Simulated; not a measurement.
**3-layer 2H-GdCl2 (2H stacking) in a perpendicular field**

Aim: how the 3-layer 2H-GdCl2 (2H stacking) screens a field along its normal, and what the field does to its bands. A positive field points along +c.

Main program and level: unnamed code; plane-wave DFT, PBE-D4, built-in PAW.

## (1) The starting structure

The cell holds 9 atoms: 6 Cl and 3 Gd. Cell: a = 3.818 Å, b = 3.818 Å, c = 66.023 Å, α = 90.0°, β = 90.0°, γ = 120.0°. Regions: layer 1: 2H-GdCl2, 3 atoms (2 Cl and 1 Gd); layer 2: 2H-GdCl2, 3 atoms (2 Cl and 1 Gd); layer 3: 2H-GdCl2, 3 atoms (2 Cl and 1 Gd). Vacuum lies along c.

## (2) Relaxation

The starting cell is a guess, so the in-plane lattice and the atoms are relaxed first, with the slab cut off from its images along the normal.

File input.yaml:

```yaml
crystal:
  lattice:
    - [3.818496, 0.0, 0.0]
    - [-1.909248, 3.3069145402, 0.0]
    - [0.0, 0.0, 66.0228443239]
  atoms:
    - { symbol: Cl, position: [0.3333333333, 0.6666666667, 0.3672971113] }
    - { symbol: Gd, position: [0.0, 0.0, 0.3958802592], spin: 7.0 }
    - { symbol: Cl, position: [0.3333333333, 0.6666666667, 0.424463407] }
    - { symbol: Cl, position: [0.0, 0.0, 0.4714168521] }
    - { symbol: Gd, position: [0.3333333333, 0.6666666667, 0.5], spin: 7.0 }
    - { symbol: Cl, position: [0.0, 0.0, 0.5285831479] }
    - { symbol: Cl, position: [0.3333333333, 0.6666666667, 0.575536593] }
    - { symbol: Gd, position: [0.0, 0.0, 0.6041197408], spin: 7.0 }
    - { symbol: Cl, position: [0.3333333333, 0.6666666667, 0.6327028887] }
  periodic: [true, true, false]
magnetization:
  spin_polarized: true
kpoints:
  mp_grid: { grid: [12, 12, 1] }
hamiltonian:
  xc: pbe
  dispersion: d4
scf:
  occupations: { method: fermi_dirac, width: 0.05 }
  convergence: { dr2_threshold: 1.0e-09 }
relax:
  f_tol: 0.004
  max_steps: 90
  cell: {}
output:
  write_potential: true
  write_density: true
  volumetric_format: npy
```

Command:

```console
dft run input.yaml --threads 4 --pin off --max-ram 12288MiB --backend cpu --events-out ev --progress --plain --runs-dir out
```

Numbers of over 12 decimals in the logs are rounded to 6 here.

The program printed:

```text
Warning: relax.cell: scf.convergence.dr2_threshold = 1e-9 eV is looser than the 1.18810789592e-10 eV advised for a relaxation that steers and ends on the stress (1e-10 eV for each atom of the cell: 9, times the square of relax.cell.stress_2d_tol = 0.05 N/m over 27.5 Å (the atoms' height at the walk's start and 5 Å past either face), 1.817e-2 GPa, over a crystal's default 0.05). What an SCF threshold leaves in a stress goes as its square root, and in the free energy as the threshold itself, and one threshold admits the most on a small cell: [figures from the program's tests cut] Set scf.convergence.dr2_threshold to 1.18810789592e-10 eV or tighter. [rest of the remark cut]
Engine: dft, x86_64-unknown-linux-gnu
Pseudopotentials: kind: paw
Pseudopotential: Cl, paw, valence charge 7, recommended cutoff 420 eV (normal), Cl.paw
Pseudopotential: Gd, paw, valence charge 18, recommended cutoff 420 eV (normal), Gd.paw
Functional definition: PBE
  parameter kappa = 0.804
  parameter beta = 0.066725
  exchange = pbe_x(kappa = kappa, mu = beta*pi^2/3)
  correlation = pbe_c(beta = beta)
Crystal: 9 atoms, lattice volume = 833.700 Å³
Basis set: ecut = 420 eV, 16241 PW (Γ), exchange–correlation on 54×54×900 points (8 copies of the dense FFT grid, shifted against one another)
Bands: 71, of which v1, the nominal top of the filled ones, is band 48 counted from 1 (47 counted from 0)
Symmetry: 12 space group operations
Space group: P-6m2 (ITA 187), of the structure as read, at distance tolerance 9.4e-5 Å
Magnetic group: BNS 187.209 (UNI 1439), of the structure as read, at distance tolerance 9.4e-5 Å
k-points: 19 of 144 (time reversal used)
Non-local potential: Cl, projectors of the file, l = 0: 2, l = 1: 2, l = 2: 2
Non-local potential: Gd, projectors of the file, l = 0: 3, l = 1: 2, l = 2: 2, l = 3: 3
PAW form: soft (Blöchl's): semilocal exchange-correlation on the pseudo side does not see the compensation charge
PAW one-centre angular grid: Cl, 110 points (default); XC on 64 Gauss nodes
PAW one-centre angular grid: Gd, 590 points (default); XC on 64 Gauss nodes
Initial density: superposition of atomic densities (neutral atoms: chi_scale 0, normalization atom)
Starting moments: Σ|m| = 21 μB on 3 of 9 sites
Initial wavefunctions: pseudopotential atomic-orbital guess
Functional: x = pbe(κ = 0.804, μ = 0.219515), c = pbe(β = 0.066725)
iter 1 solved again at ethr=2.75e-3 eV; its pass at ethr=3.10e-3 eV (dr2=2.64e0 eV) is discarded
SCF iter   1: F=—  HF=-34493.508435 eV  |F-HF|=—  |Δ(HF+E_count)|=         —  Δρ=1.06e-2 (↑7.50e-3 ↓1.06e-2)  dr2=2.63e0  dr2_m=2.93e-1  M=21.911 μB ∫|m|=21.955 μB  β_m=0.30  ethr=2.75e-3  ⟨swp⟩=1.7  Hψ=17644  notcnv=0
Mixer restart at iter 1: flushing history
preconditioner: auto → LDOS  [metal: Δε(μ)=0.006 eV  Ē_g=8.497 eV  σ=0.050 eV  W_gap=0.03  n_scr=56 (ndim 8)  ℏωp=10.9 eV  f_vac=0.683  D(μ)=19.63/eV (n_scr^D=144)]
spin=Collinear: LDOS preconditioning applied to the charge; magnetization (m = ρ↑ − ρ↓) channel mixes plain (no charge-response kernel on spin).
SCF iter   2: F=—  HF=-34493.058694 eV  |F-HF|=—  |Δ(HF+E_count)|=   4.50e-1  Δρ=7.93e-3 (↑4.55e-3 ↓7.93e-3)  dr2=1.10e0  dr2_m=1.57e-1  M=22.104 μB ∫|m|=22.152 μB  β_m=0.52  ethr=2.74e-3  ⟨swp⟩=3.4  Hψ=4348  notcnv=0
SCF iter   3: F=—  HF=-34493.097271 eV  |F-HF|=—  |Δ(HF+E_count)|=   3.86e-2  Δρ=2.41e-3 (↑1.62e-3 ↓2.41e-3)  dr2=4.25e-2  dr2_m=1.96e-2  M=22.341 μB ∫|m|=22.442 μB  β_m=0.60  ethr=1.14e-3  ⟨swp⟩=4.8  Hψ=7613  notcnv=0  defer=69
SCF iter   4: F=—  HF=-34493.268945 eV  |F-HF|=—  |Δ(HF+E_count)|=   1.72e-1  Δρ=1.55e-3 (↑1.55e-3 ↓1.46e-3)  dr2=1.31e-2  dr2_m=1.46e-2  M=22.604 μB ∫|m|=22.718 μB  β_m=0.80  ethr=4.43e-5  ⟨swp⟩=4.2  Hψ=7530  notcnv=0  defer=116
SCF iter   5: F=—  HF=-34493.373009 eV  |F-HF|=—  |Δ(HF+E_count)|=         —  Δρ=1.64e-3 (↑1.64e-3 ↓1.00e-3)  dr2=1.57e-2  dr2_m=1.24e-2  M=22.898 μB ∫|m|=23.016 μB  β_m=0.80  ethr=1.37e-5  ⟨swp⟩=3.9  Hψ=7080  notcnv=0  defer=113
Mixer restart at iter 5: flushing history
SCF iter   6: F=—  HF=-34493.380684 eV  |F-HF|=—  |Δ(HF+E_count)|=   7.67e-3  Δρ=1.24e-3 (↑7.66e-4 ↓1.24e-3)  dr2=4.41e-3  dr2_m=6.90e-3  M=23.063 μB ∫|m|=23.176 μB  β_m=0.90  ethr=1.37e-5  ⟨swp⟩=2.7  Hψ=5822  notcnv=0  defer=122
SCF iter   7: F=—  HF=-34493.392601 eV  |F-HF|=—  |Δ(HF+E_count)|=   1.19e-2  Δρ=6.64e-4 (↑6.64e-4 ↓3.04e-4)  dr2=4.90e-3  dr2_m=1.29e-3  M=23.097 μB ∫|m|=23.218 μB  β_m=0.95  ethr=4.59e-6  ⟨swp⟩=3.1  Hψ=6321  notcnv=0  defer=128
SCF iter   8: F=—  HF=-34493.394652 eV  |F-HF|=—  |Δ(HF+E_count)|=   2.05e-3  Δρ=5.30e-5 (↑4.30e-5 ↓5.30e-5)  dr2=5.13e-5  dr2_m=6.26e-6  M=23.230 μB ∫|m|=23.350 μB  β_m=0.98  ethr=4.59e-6  ⟨swp⟩=2.4  Hψ=5512  notcnv=0  defer=131
SCF iter   9: F=—  HF=-34493.394681 eV  |F-HF|=—  |Δ(HF+E_count)|=   2.85e-5  Δρ=4.14e-5 (↑1.93e-5 ↓4.14e-5)  dr2=2.48e-5  dr2_m=2.87e-6  M=23.235 μB ∫|m|=23.356 μB  β_m=0.99  ethr=5.34e-8  ⟨swp⟩=4.0  Hψ=7175  notcnv=0  defer=131
SCF iter  10: F=—  HF=-34493.394696 eV  |F-HF|=—  |Δ(HF+E_count)|=   1.52e-5  Δρ=1.72e-5 (↑1.04e-5 ↓1.72e-5)  dr2=8.18e-6  dr2_m=5.28e-7  M=23.238 μB ∫|m|=23.359 μB  β_m=0.96  ethr=2.58e-8  ⟨swp⟩=2.6  Hψ=5257  notcnv=0  defer=131
SCF iter  11: F=—  HF=-34493.394699 eV  |F-HF|=—  |Δ(HF+E_count)|=   2.83e-6  Δρ=1.32e-5 (↑1.32e-5 ↓5.74e-6)  dr2=1.94e-6  dr2_m=3.77e-7  M=23.238 μB ∫|m|=23.359 μB  β_m=0.85  ethr=8.52e-9  ⟨swp⟩=2.9  Hψ=6157  notcnv=0  defer=131
SCF iter  12: F=—  HF=-34493.394699 eV  |F-HF|=—  |Δ(HF+E_count)|=   8.94e-8  Δρ=3.80e-6 (↑2.64e-6 ↓3.80e-6)  dr2=3.77e-7  dr2_m=1.97e-8  M=23.236 μB ∫|m|=23.357 μB  β_m=0.82  ethr=2.02e-9  ⟨swp⟩=2.8  Hψ=5602  notcnv=0  defer=131
SCF iter  13: F=—  HF=-34493.394699 eV  |F-HF|=—  |Δ(HF+E_count)|=   1.91e-7  Δρ=1.88e-6 (↑1.88e-6 ↓1.87e-6)  dr2=6.49e-8  dr2_m=1.98e-8  M=23.236 μB ∫|m|=23.357 μB  β_m=0.79  ethr=3.93e-10  ⟨swp⟩=3.4  Hψ=6124  notcnv=0  defer=131
SCF iter  14: F=—  HF=-34493.394699 eV  |F-HF|=—  |Δ(HF+E_count)|=   1.41e-7  Δρ=9.72e-7 (↑9.72e-7 ↓5.03e-7)  dr2=1.21e-8  dr2_m=1.94e-9  M=23.237 μB ∫|m|=23.357 μB  β_m=0.62  ethr=6.76e-11  ⟨swp⟩=2.8  Hψ=5701  notcnv=0  defer=131
SCF iter  15: F=—  HF=-34493.394699 eV  |F-HF|=—  |Δ(HF+E_count)|=  6.62e-10  Δρ=2.26e-7 (↑1.88e-7 ↓2.26e-7)  dr2=1.03e-9  dr2_m=8.64e-11  M=23.237 μB ∫|m|=23.357 μB  β_m=0.81  ethr=1.26e-11  ⟨swp⟩=2.4  Hψ=4866  notcnv=0  defer=131
SCF iter  16: F=—  HF=-34493.394699 eV  |F-HF|=—  |Δ(HF+E_count)|=   3.11e-9  Δρ=1.06e-7 (↑1.06e-7 ↓7.04e-8)  dr2=2.88e-10  dr2_m=2.11e-11  M=23.237 μB ∫|m|=23.357 μB  β_m=0.83  ethr=1.07e-12  ⟨swp⟩=3.3  Hψ=6072  notcnv=0  defer=131
[...]
relax step   5: F+E_penalty+E_count = -34493.96113408 eV  Δ(F+E_penalty+E_count) = -1.588e-3 eV  max|allowed force component| = 1.307e-2 eV/Å  Δτ_max = 0.0388 Å  P = +0.136 N/m  Ω = 812.609 Å³  energy of the carried Pulay correction = +5.003e-4 eV  fix = [c, alpha, beta]  reactions: c +0.000 N/m  (15 SCF iters, accepted)
[...]
relax step   6: F+E_penalty+E_count = -34493.96135638 eV  Δ(F+E_penalty+E_count) = -2.223e-4 eV  max|allowed force component| = 1.951e-3 eV/Å  Δτ_max = 0.0139 Å  P = -0.002 N/m  Ω = 814.991 Å³  energy of the carried Pulay correction = +4.432e-4 eV  fix = [c, alpha, beta]  reactions: c -0.000 N/m  (13 SCF iters, accepted)
Initial wavefunctions: pseudopotential atomic-orbital guess (no wavefunctions were taken with the density)
iter 1 solved again at ethr=2.47e-7 eV; its pass at ethr=3.10e-3 eV (dr2=2.38e-4 eV) is discarded
SCF iter   1: F=—  HF=-34493.960792 eV  |F-HF|=—  |Δ(HF+E_count)|=         —  Δρ=7.94e-6 (↑4.31e-6 ↓7.94e-6)  dr2=4.38e-8  dr2_m=2.37e-7  M=23.319 μB ∫|m|=23.493 μB  β_m=0.65  ethr=2.47e-7  ⟨swp⟩=6.5  Hψ=28583  notcnv=0
eigensolver tolerance schedule: the retry pair's looser diagonalisation over-reported the residual by 5427.93 of it (diagonalisation noise at 0.76 of the residual, at the tolerance the schedule requests for it); recorded, not acted on — ethr = c·dr2/N_el stays at c = 1.0e-1
preconditioner: auto → LDOS  [metal: Δε(μ)=0.017 eV  Ē_g=10.200 eV  σ=0.050 eV  W_gap=0.09  n_scr=40 (ndim 8)  ℏωp=11.7 eV  f_vac=0.704  D(μ)=8.76/eV (n_scr^D=28)]
spin=Collinear: LDOS preconditioning applied to the charge; magnetization (m = ρ↑ − ρ↓) channel mixes plain (no charge-response kernel on spin).
SCF iter   2: F=—  HF=-34493.960918 eV  |F-HF|=—  |Δ(HF+E_count)|=   1.26e-4  Δρ=2.98e-6 (↑1.90e-6 ↓2.98e-6)  dr2=1.67e-8  dr2_m=3.62e-8  M=23.319 μB ∫|m|=23.493 μB  β_m=0.65  ethr=4.56e-11  ⟨swp⟩=6.7  Hψ=12063  notcnv=0
SCF iter   3: F=—  HF=-34493.960918 eV  |F-HF|=—  |Δ(HF+E_count)|=   4.93e-8  Δρ=5.71e-7 (↑4.30e-7 ↓5.71e-7)  dr2=6.90e-9  dr2_m=8.89e-10  M=23.319 μB ∫|m|=23.493 μB  β_m=0.59  ethr=1.74e-11  ⟨swp⟩=2.6  Hψ=5023  notcnv=0
SCF iter   4: F=—  HF=-34493.960918 eV  |F-HF|=—  |Δ(HF+E_count)|=   1.45e-9  Δρ=1.68e-7 (↑1.68e-7 ↓8.82e-8)  dr2=7.51e-11  dr2_m=9.20e-11  M=23.319 μB ∫|m|=23.493 μB  β_m=0.63  ethr=7.19e-12  ⟨swp⟩=3.3  Hψ=6435  notcnv=0
SCF iter   5: F=-34493.960918 eV  HF=-34493.960918 eV  |F-HF|=1.46e-10  |Δ(HF+E_count)|=  9.17e-10  Δρ=1.16e-7 (↑4.65e-8 ↓1.16e-7)  dr2=2.15e-10  dr2_m=3.47e-11  M=23.319 μB ∫|m|=23.493 μB  ethr=1.00e-12  ⟨swp⟩=14.8  Hψ=22260  notcnv=0
SCF 7 converged in 5 iterations: F = -34493.960918 eV  dr2 = 2.15e-10
relax step   7: F+E_penalty+E_count = -34493.96091774 eV  Δ(F+E_penalty+E_count) = +4.386e-4 eV  max|allowed force component| = 1.966e-3 eV/Å  Δτ_max = 0.0000 Å  P = -0.004 N/m  Ω = 814.991 Å³  fix = [c, alpha, beta]  reactions: c -0.000 N/m  stress off target by 3.88e-3 N/m on what of the cell is left free  SCF on the basis re-selected at this cell (its energy is not comparable with the rows above)  (5 SCF iters)
basis re-selected at this cell: Δ(F+E_penalty+E_count) = +4.386e-4 eV, ΔP = -0.001 N/m vs the last step (what re-selecting the basis moved, of the pressure what is left beyond the Pulay correction that the steps carried, after the strain that the cell walked since its last selection, with what the two solves' SCF thresholds leave and, on support functions, any second-order correction that the steps lacked; it is no m [...]
WARN: The output density's exchange-correlation potential varies sharply where the density is thin. Do not read a vacuum level from v_tot or v_xc, or from such a field of the output density. On a cell that repeats whose density bears no net charge and no dipole along the vacuum's axis use v_es (v_loc + v_h of the components); under efield.dipole_correction with no amplitude use v_es + v_field, which holds any externa [...]
SCF converged after 5 iterations
Magnetization: 23.3192 μB (59.6596 up, 36.3404 down)
Absolute magnetization: 23.4894 μB (∫|ρ↑−ρ↓|, with the PAW one-centre terms)
Spin contamination: 0.0358 ħ² per cell (⟨S²⟩ above its minimum at these occupations)
Per-site moments (μB) at R_I (Å): [(0.010191, 1.146959), (7.111570, 1.145543), (0.010482, 1.145543), (0.010434, 1.145526), (7.111606, 1.145526), (0.010434, 1.145526), (0.010482, 1.145543), (7.111570, 1.145543), (0.010191, 1.146959)]
Free energy (F): -34493.960918 eV
Harris-Foulkes:  -34493.960918 eV  (|F-HF|=1.46e-10)
Internal energy: -34493.867600 eV  (E = F + TS)
E sigma→0 (E₀):  -34493.914259 eV
Entropy (-TS):   -0.093318 eV (-10.369 meV/atom)
Fermi energy:    -4.300112 eV
--- Per-component energies (eV) ---
  E_band       = -1561.756534
  E_kinetic    = 2179.105245
  E_local      = -702087.064579  (includes V_loc(G=0)·N_el)
  E_nonlocal   = 1045.305389
  E_hartree    = 349546.108537
  E_xc         = -1345.165772
  E_vxc        = -1494.552719  (∫ρ·V_xc dr)
  E_paw        = -23307.565728  (= ΣΔE_a)
  E_vpaw       = -296.769586  (= ΣTr[D̂ρ^β])
  E_aug_tail   = 0.000541  (compensation charges beyond the density's cutoff)
  E_ewald      = 339477.349120
  E_disp       = -1.940353  (pairwise vdW)
  E_smearing   = -0.093318  (= −TS)
  E_closure    = 0.000000  (closes the sum)
  Σ components = -34493.960918   (vs F -34493.960918, Δ=0.00e0)
--- Forces (eV/Å), atoms counted from 1 ---
  atom   1  Cl     0.00000000    -0.00000000    -0.00153000
  atom   2  Gd     0.00000000    -0.00000000     0.00148656
  atom   3  Cl    -0.00000000    -0.00000000     0.00081849
  atom   4  Cl     0.00000000     0.00000000    -0.00196622
  atom   5  Gd    -0.00000000     0.00000000     0.00000000
  atom   6  Cl     0.00000000     0.00000000     0.00196622
  atom   7  Cl    -0.00000000    -0.00000000    -0.00081849
  atom   8  Gd    -0.00000000    -0.00000000    -0.00148656
  atom   9  Cl     0.00000000    -0.00000000     0.00153000
  max |Σ_I F_I| component: 6.48e-17 eV/Å
--- 2D stress c σ (N/m, compression-positive) ---
       -0.003880       0.000000       0.000000
       -0.000000      -0.003880       0.000000
        0.000000       0.000000       0.000000
  P = ½ c Tr σ = -0.0039 N/m
--- Band table (eV; the first three rows and the last of 38) ---
  k-point 0 ↑: bands = [... 44 lower, -8.8120, -8.8120, -8.7972, -8.7972, -8.7288, -8.4567, -8.4032, -8.4032, ... 19 higher]
  k-point 1 ↑: bands = [... 44 lower, -8.9154, -8.8111, -8.7825, -8.7643, -8.7501, -8.5341, -8.4897, -8.4547, ... 19 higher]
  k-point 2 ↑: bands = [... 44 lower, -9.1113, -8.8373, -8.7503, -8.7201, -8.7184, -8.7008, -8.6881, -8.5848, ... 19 higher]
  k-point 18 ↓: bands = [... 44 lower, -4.1164, -4.1158, -4.1157, -4.1152, -4.0423, -4.0420, -4.0417, -3.9960, ... 19 higher]
  the weakly bound empty levels are not read free of the cell's end (no_gap_told)
--- Relaxed structure (6 steps of the walk, 6 accepted, 1 SCFs on fresh bases) ---
  F+E_penalty+E_count = -34493.96091774 eV   max|allowed force component| = 1.966e-3 eV/Å   (the final SCF, on the basis selected at the relaxed cell)
  cell:  # Å, volume = 814.9908 Å³
    - [3.775408, 0, 0.0]
    - [-1.887704, 3.269599, 0.0]
    - [0.0, 0.0, 66.0228443239]
  atoms:
    - { symbol: Cl, position: [0.333333, 0.666667, 0.375858] }
    - { symbol: Gd, position: [0, -2.1701890401338516e-17, 0.402005] }
    - { symbol: Cl, position: [0.333333, 0.666667, 0.428067] }
    - { symbol: Cl, position: [0, -2.1701890401338528e-17, 0.473938] }
    - { symbol: Gd, position: [0.333333, 0.666667, 0.5] }
    - { symbol: Cl, position: [0, -2.1701890401338528e-17, 0.526062] }
    - { symbol: Cl, position: [0.333333, 0.666667, 0.571933] }
    - { symbol: Gd, position: [0, -2.1701890401338512e-17, 0.597995] }
    - { symbol: Cl, position: [0.333333, 0.666667, 0.624142] }
```

It took 6.7 min on 4 threads of Intel Xeon Platinum 8559C (Emerald Rapids), shared host; peak memory 2.6 GiB; 26 min of CPU time.

Relaxation path:

| step | energy less that of the first step (eV) | largest force component (eV/Å) | volume (Å³) |
| --- | --- | --- | --- |
| 1 | 0.0000 | 0.9502 | 833.70 |
| 2 | -0.5148 | 0.1818 | 825.88 |
| 3 | -0.5534 | 0.0286 | 815.24 |
| 4 | -0.5648 | 0.0471 | 809.69 |
| 5 | -0.5664 | 0.0131 | 812.61 |
| 6 | -0.5667 | 0.0020 | 814.99 |
| 7* | -0.5662 | 0.0020 | 814.99 |

Relaxation steps marked * repeat the geometry before them on a plane-wave basis chosen anew for their cell, so energy and pressure can jump there.

Forces are held to the 12 operations that the run works with; a distortion that breaks them can't arise in this run.

| cell as run | before | after | change |
| --- | --- | --- | --- |
| a (Å) | 3.818 | 3.775 | -1.1 % |
| b (Å) | 3.818 | 3.775 | -1.1 % |

The atoms that moved most (Å, along periodic axes as changes of fractional coordinates times the final cell, across vacuum about the mean position):

| atom | dx | dy | dz | length |
| --- | --- | --- | --- | --- |
| Cl1 | 0.000 | 0.000 | 0.565 | 0.565 |
| Cl9 | 0.000 | 0.000 | -0.565 | 0.565 |
| Gd2 | 0.000 | 0.000 | 0.404 | 0.404 |
| Gd8 | 0.000 | 0.000 | -0.404 | 0.404 |
| Cl3 | 0.000 | 0.000 | 0.238 | 0.238 |
| Cl7 | 0.000 | 0.000 | -0.238 | 0.238 |
| Cl4 | 0.000 | 0.000 | 0.166 | 0.166 |
| Cl6 | 0.000 | 0.000 | -0.166 | 0.166 |

This step gave:

| Quantity | Value |
| --- | --- |
| energy at zero smearing | -34493.9143 eV |
| total moment | 23.32 μB |

Site moment by atom:

| atom | site moment (μB) |
| --- | --- |
| Cl1 | 0.01 |
| Gd2 | 7.11 |
| Cl3 | 0.01 |
| Cl4 | 0.01 |
| Gd5 | 7.11 |
| Cl6 | 0.01 |
| Cl7 | 0.01 |
| Gd8 | 7.11 |
| Cl9 | 0.01 |

The lattice constant a goes from 3.818 to 3.775 Å.

(Part 1 of 4 ends here.)

[Logs are printed without paths, hosts, clocks, repeated set-up lines and the standing remarks that a program may print on its own settings, such as how far it seeks lower states.]

[Hosts, paths, dates, database ids (printed as entryN), source tags and the programs' standing remarks are cut or masked in the printed files.]

[Maps of the electrostatic potential energy from the program leave out the sawtooth potential of an applied field or a dipole correction, so their vacuum need not be flat; planar profiles and work functions include it.]
